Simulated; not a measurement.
# Au-Ag-Au stack of (111) layers: electron–phonon coupling and resistivity, part 2 of 5

Question: is the lattice of Au-Ag-Au stack of (111) layers stable, and if so, what are its coupling constant and resistivity?

DFT LDA, scalar-relativistic, plane waves, PAW; PAW set soft_1.

So far: The starting structure; Relaxation.

### 3. Relaxing tightly for phonons

Residual forces and stress shift phonon frequencies, so the cell is relaxed again, with tight thresholds and the mesh and smearing of this input.

input.yaml

```yaml
crystal:
  lattice:
    - [2.7535568219, -2.7485e-06, 0.0]
    - [-1.3767760307, 2.3846515328, 0.0]
    - [0.0, 0.0, 33.2454533171]
  atoms:
    - { symbol: Au, position: [0.0, 0.0, 0.1639140645] }
    - { symbol: Ag, position: [0.3333333333, 0.6666666667, 0.2364643648] }
    - { symbol: Au, position: [0.6666666667, 0.3333333333, 0.309014665] }
  periodic: [true, true, false]
kpoints:
  mp_grid: { grid: [12, 12, 1] }
hamiltonian:
  xc: lda
  pseudopotentials: { kind: paw, paw: { folder: soft_1 }, xc_functional: pbe }
scf:
  occupations: { method: methfessel_paxton, width: 0.2 }
output:
  forces: true
  stress: true
  eigenvalues: true
  write_density: true
  write_potential: true
  elf: true
  volumetric_format: npy
relax:
  adjacent_minimum: "off"
  f_tol: 0.001
  max_steps: 60
  cell: { stress_2d_tol: 0.002 }
```

Run with:

```
$ dft run input.yaml --threads 8 --pin off --max-ram 20480MiB --backend cpu --events-out ev --progress --plain --runs-dir out
```

Numbers of over 12 decimals in the logs are rounded to 6 here.

What it wrote:

```text
[the first part of the log is left out]
  E_aug_tail   = 0.003327  (compensation charges beyond the density's cutoff)
  E_ewald      = 126113.482186
  E_core_change = 1.770300  (= ΣΔE_core)
  E_smearing   = 0.002309  (= −TS)
  E_closure    = 0.000000  (closes the sum)
  Σ components = -33190.293152   (vs F -33190.293152, Δ=0.00e0)
[...]
--- 2D stress c σ (N/m, compression-positive) ---
        0.000129      -0.000000      -0.000000
       -0.000000       0.000129       0.000000
       -0.000000       0.000000       0.000000
  P = ½ c Tr σ = 0.0001 N/m
--- Band table (eV; the first three rows and the last of 19) ---
[...]
° read free of the cell's end (the report's vacuum.weakly_bound_levels)
[...]
--- Relaxed structure (5 steps of the walk, 4 accepted, 1 SCFs on fresh bases) ---
[...]
cell:  # Å, volume = 218.2028 Å³
    - [2.752952, -2.7478846120666446e-6, 0]
    - [-1.376474, 2.384128, 0]
    - [0, 0, 33.2454533171]
  atoms:
    - { symbol: Au, position: [0, 0, 0.163849] }
    - { symbol: Ag, position: [0.333333, 0.666667, 0.236464] }
    - { symbol: Au, position: [0.666667, 0.333333, 0.309080] }
```

Elapsed: 8.7 s, on 8 threads of Arm Neoverse V2, shared host; peak memory 0.73 GiB; 61 s of CPU time.

Little changed from the start: no atom moved by 0.005 Å and no cell edge by 0.1 %.

Electrostatic potential energy in the ca plane at fractional y = 0.333, with atoms of Au within 0.2 Å of it. With pseudopotentials it is smooth inside the atoms' cores, unlike the true potential.

Ten even steps from '0' (-46 eV) to '9' (0 eV), each cell a mean:
```
99999999999998777899877888610148999999999999
99999999999999888999988998300016999999999999
99999999999999999999988997200006999999999999
99999999999999888999888898300027999999999999
99999999999998767898866888731258999999999999
99999999999997435888644689876789999999999999
99999999999986324788633689988899999999999999
99999999999997435888644689875689999999999999
```
Columns run along c (16.0 Å, from fractional 0.00 to 0.48 of the cell; values clipped at the 3rd and 97th percentile), rows up along a (2.8 Å). Atoms in or near the plane, at fractional coordinates: Au at (0.31, 0.67).

ELF in the ca plane at fractional y = 0.333, with atoms of Au within 0.2 Å of it. It is the smooth field of the valence electrons, not physical close to the nuclei.

Ten even steps from '0' (0.00) to '9' (0.78), each cell a mean:
```
00000000001223333221222223456653211000000000
00000000001122332211122223568764321000000000
00000000000122332211122224579864321000000000
00000000001122332211222223567764321000000000
00000000001223333221233222455543210000000000
00000000001234454322344322233332210000000000
00000000001234554322344321223322110000000000
00000000001234444322344322334432210000000000
```
Columns run along c (16.0 Å, from fractional 0.00 to 0.48 of the cell), rows up along a (2.8 Å). Atoms in or near the plane, at fractional coordinates: Au at (0.31, 0.67).

Valence density in the ca plane at fractional y = 0.333, with atoms of Au within 0.2 Å of it. It is the smooth field of the valence electrons, not physical close to the nuclei.

Ten steps, logarithmic in the rise over the least value, from '0' (0 e/Å³) to '9' (14 e/Å³), each cell a mean:
```
00000000000012333211233222467752100000000000
00000000000011222111122123589873100000000000
00000000000011222111111123689974100000000000
00000000000011222111122223589863100000000000
00000000000012343211233222356642100000000000
00000000000023554322355321233321000000000000
00000000000023565322455421222221000000000000
00000000000023554322344322234321000000000000
```
Columns run along c (16.0 Å, from fractional 0.00 to 0.48 of the cell), rows up along a (2.8 Å). Atoms in or near the plane, at fractional coordinates: Au at (0.31, 0.67).

### 4. Phonons: q 2×2×1, k 6×6×1

Couplings are defined for a stable lattice alone, so phonons come first.

input.yaml

```yaml
crystal:
  lattice:
    - [2.7529523431, -2.7479e-06, 0.0]
    - [-1.3764737918, 2.3841280385, 0.0]
    - [0.0, 0.0, 33.2454533171]
  atoms:
    - { symbol: Au, position: [0.0, 0.0, 0.1638489798] }
    - { symbol: Ag, position: [0.3333333333, 0.6666666667, 0.2364643648] }
    - { symbol: Au, position: [0.6666666667, 0.3333333333, 0.3090797497] }
  periodic: [true, true, false]
kpoints:
  mp_grid: { grid: [6, 6, 1] }
hamiltonian:
  xc: lda
  pseudopotentials: { kind: paw, paw: { folder: soft_1 }, xc_functional: pbe }
scf:
  occupations: { method: methfessel_paxton, width: 0.2 }
output:
  eigenvalues: true
phonons:
  method: dfpt
  qmesh: [2, 2, 1]
  temperatures: { t_max: 1000, t_step: 50 }
  qpath:
    path:
      - [0.0, 0.0, 0.0]
      - [0.5, 0.0, 0.0]
      - [0.33333333, 0.33333333, 0.0]
      - [0.0, 0.0, 0.0]
    npoints: 10
```

What it wrote:

```text
Warning: crystal.symmetry: narrowed to the stabiliser of the run's FFT grids — unitary ops 12 → 6. A phonons.method: dfpt run fills in the rows of the dynamical matrix that it does not solve by its symmetry operations, which is exact only for operations that map its FFT grids onto themselves: filled in by any other, the frequencies could depend on the order in which like atoms are typed, or, by more than the grids' own error, on where the crystal sits among the grids' points. Excluded: 6 operations. The run can therefore solve more perturbations, solve them on more k-points, or both, and cost more. [rest of the remark cut]
[...]
Crystal: 3 atoms, lattice volume = 218.203 Å³
Basis set: ecut = 420 eV, 4269 PW (Γ), exchange–correlation on 40×40×450 points (8 copies of the dense FFT grid, shifted against one another)
Bands: 35, of which v1, the nominal top of the filled ones, is band 29 counted from 1 (28 counted from 0)
Symmetry: 12 space group operations
k-points: 7 of 36 (irreducible under 6 space group operations, time reversal used)
[...]
SCF iter   1: F=—  HF=-33191.324151 eV  |F-HF|=—  |Δ(HF+E_count)|=         —  Δρ=4.09e-2  dr2=3.96e0  ethr=3.10e-3  ⟨swp⟩=14.9  Hψ=1808  notcnv=0
[...]
SCF iter  14: F=-33190.150755 eV  HF=-33190.150755 eV  |F-HF|=6.18e-10  |Δ(HF+E_count)|=  6.77e-10  S|Δr|=    0.00e0  Δρ=4.38e-8  dr2=3.31e-12  ethr=1.00e-12  ⟨swp⟩=22.7  Hψ=2120  notcnv=0
SCF 1 converged in 14 iterations: F = -33190.150755 eV  dr2 = 3.31e-12
[...]
phonons: the bands overlap, so this run is a metal and interpolates without the dipole-dipole term. If the crystal is really an insulator or semiconductor, its LO-TO splitting is missing
NSCF: frozen V_eff on 7 k-points
[...]
DFPT response loops at q = (0, 0, 0) (fractional): preconditioner auto → none (partly filled bands, converged f_vac=0.738); β = 0.50; Broyden in place of MSR1
[...]
SCF converged after 14 iterations
Stability not checked: this state was not tested for a lower state beside it, because cold or Methfessel-Paxton smearing, or corrected tetrahedra, fill the levels in a way that the test cannot read (fill_not_monotonic; see scf.lower_state_search)
Free energy (F): -33190.150755 eV
[...]
Internal energy: -33190.134362 eV  (E = F + TS)
E sigma→0 (E₀):  -33190.146657 eV
Entropy (-TS):   -0.016393 eV (-5.464 meV/atom)
Fermi energy:    -5.066698 eV
[...]
--- Band table (eV; the first three rows and the last of 7) ---
  k-point 0: bands = [... 25 lower, -7.9744, -7.9744, -7.7784, -7.7784, -7.4251, -5.7012, -0.7661 (-0.7673°), -0.1784 (-0.2030°), ... 2 higher]
  k-point 1: bands = [... 25 lower, -8.9678, -8.5391, -8.0927, -7.8504, -6.1955, -3.8011, -0.2040 (-0.2046°), 0.5767 (0.5497°), ... 2 higher]
  k-point 2: bands = [... 25 lower, -8.0190, -7.8087, -7.7459, -7.7251, -4.5087, -0.8288, 1.5708 (1.5707°), 2.5758 (2.5743°), ... 2 higher]
  k-point 6: bands = [... 25 lower, -8.1258, -8.1258, -1.8789, -1.8789, -0.5047, 0.2479, 0.2479, 0.5160, ... 2 higher]
  ° read free of the cell's end (the report's vacuum.weakly_bound_levels)
--- Phonons (Γ-DFPT): 6 representative perturbations + reference (Σ response iterations 32) ---
  ASR residual: 6.137e-5 → 0.000e0 eV/Å²; symmetrization residual: 1.074e-4 eV/Å²
  The last average, over the group as it would stand without the narrowing to the FFT grids, took up to 1.562e-5 eV/Å² of the zone centre's force constants
  ASR residual per site (eV/Å²): 2.50e-5 6.14e-5 2.88e-5
  Γ frequencies (cm⁻¹): 0.00 0.00 0.00 21.99 21.99 55.79 55.79 57.14 145.56
--- Phonons (arbitrary-q DFPT): 2 irreducible q on the 2×2×1 mesh ---
  q = [0.0000, 0.0000, 0.0000] (star 1, of the zone-centre solve; hermiticity 1.63e-5, symmetrization 8.14e-6, taken by the last average 2.37e-6): -0.00 0.00 0.00 21.99 21.99 55.79 55.79 57.14 145.56
  q = [0.0000, -0.5000, 0.0000] (star 3, 9 solved perturbations in 159 linear systems a pass and spin channel, the states on 20 of 36 k-point pairs; hermiticity 2.99e-6, symmetrization 1.49e-6, taken by the last average 7.18e-7): 64.15 67.43 83.58 89.61 106.06 106.33 172.82 177.50 206.72
  sum rule: each row above includes the acoustic sum rule's correction from the zone centre's row sums; it moved no ω² by more than (0.39 cm⁻¹)²
  mesh force constants: q→R imaginary residual 9.85e-18; ASR residual 6.137e-5 → 0.000e0 eV/Å²; symmetrization residual 1.066e-14 eV/Å²
  interpolated dispersion: 31 rows × 9 modes
  density of states and harmonic sums: on the 26×26×1 q-mesh, interpolated from the force constants of a 2×2×1 supercell (no non-analytic term)
  largest difference from the sums on the solved wave vectors: F 1.12e-1 eV, S 1.74e-4 and C_V 6.20e-5 eV/K
  zero-point energy: 0.059350 eV/cell   skipped modes (ω ≤ 0): 6, of them read as no rigid motion or as one in doubt: 3 (2.663e-2 modes/cell left out, lowest -7.48 cm⁻¹)   left out of the sums: 3.45e-3 of the cell's modes: C_V's classical limit lies that fraction below 3 k_B per atom; for a crystal, a wire or a layer, F and S can be off by more, and a phonons.interpolated_qmesh denser along its periods is the remedy for the sampling
```

Run time: 34 s. Hardware: 8 threads; peak memory 1.1 GiB; 4.1 min of CPU time.

This step gave:

```
zero point energy                                                              : 0.05935 eV/cell
share of imaginary modes in the plain interpolation between solved wavevectors : 0.0015
highest frequency, solved or plainly interpolated                              : 206.7 cm⁻¹
```

Solved on the 2×2×1 mesh alone; all other wavevectors are interpolated. Phonon branches along the path, in cm⁻¹:

| point | branch 1 | branch 2 | branch 3 | branch 4 | branch 5 | branch 6 | branch 7 | branch 8 | branch 9 |
| --- | --- | --- | --- | --- | --- | --- | --- | --- | --- |
| Γ | 0 | 0 | 0 | 22 | 22 | 56 | 56 | 57 | 146 |
| halfway | 36 | 61 | 62 | 66 | 83 | 115 | 124 | 141 | 151 |
| M | 64 | 67 | 84 | 90 | 106 | 106 | 173 | 178 | 207 |
| halfway | 66 | 67 | 97 | 108 | 118 | 133 | 165 | 170 | 198 |
| K | 69 | 69 | 94 | 143 | 145 | 145 | 155 | 173 | 173 |
| halfway | 41 | 64 | 78 | 80 | 99 | 118 | 133 | 143 | 160 |
| Γ | 0 | 0 | 0 | 22 | 22 | 56 | 56 | 57 | 146 |

The phonon branches as a text plot (rows in cm⁻¹):

```
    202 |                 **********
    193 |               **          **
    184 |             **              **   *******
    175 |                 *********     ***       **
    167 |           **  ****    ******  *
    158 |             **             *************  **
    149 |***      ****               *  *******   **         ****
    140 |   **********              * *******       *********
    131 |       **                 * ***   *******  **
    122 |         ****            ****       **   ****
    113 |         **  ****     **** *          *****  *****
    104 |     ****      ********  **           ***
     95 |             **       ****************   ****   **
     86 |   ****  ****  ********                      *******
     77 |     ****  ******                          **   **
     68 | **  **  **********************************  ***  *****
     59 |***********    ****                 *****  *************
     50 |   **  **    **                          **     ****
     42 |     **    **                              **       ***
     33 | ****    **                                  ***  *****
     24 |*****  **                                       **  ****
     15 | **  **                                           *****
      6 |   **
     -3 |***                                                 ****
         Γ                   M           K                      Γ
```

Among the solved wavevectors the lowest mode, translations apart, is 22 cm⁻¹, so these are real on this k mesh.

(Continued in part 3 of 5.)

[Logs are printed without paths, hosts, clocks, repeated set-up lines and the standing remarks that a program may print on its own settings, such as how far it seeks lower states.]

[Hosts, paths, dates, database ids (printed as entryN), source tags and the programs' standing remarks are cut or masked in the printed files.]
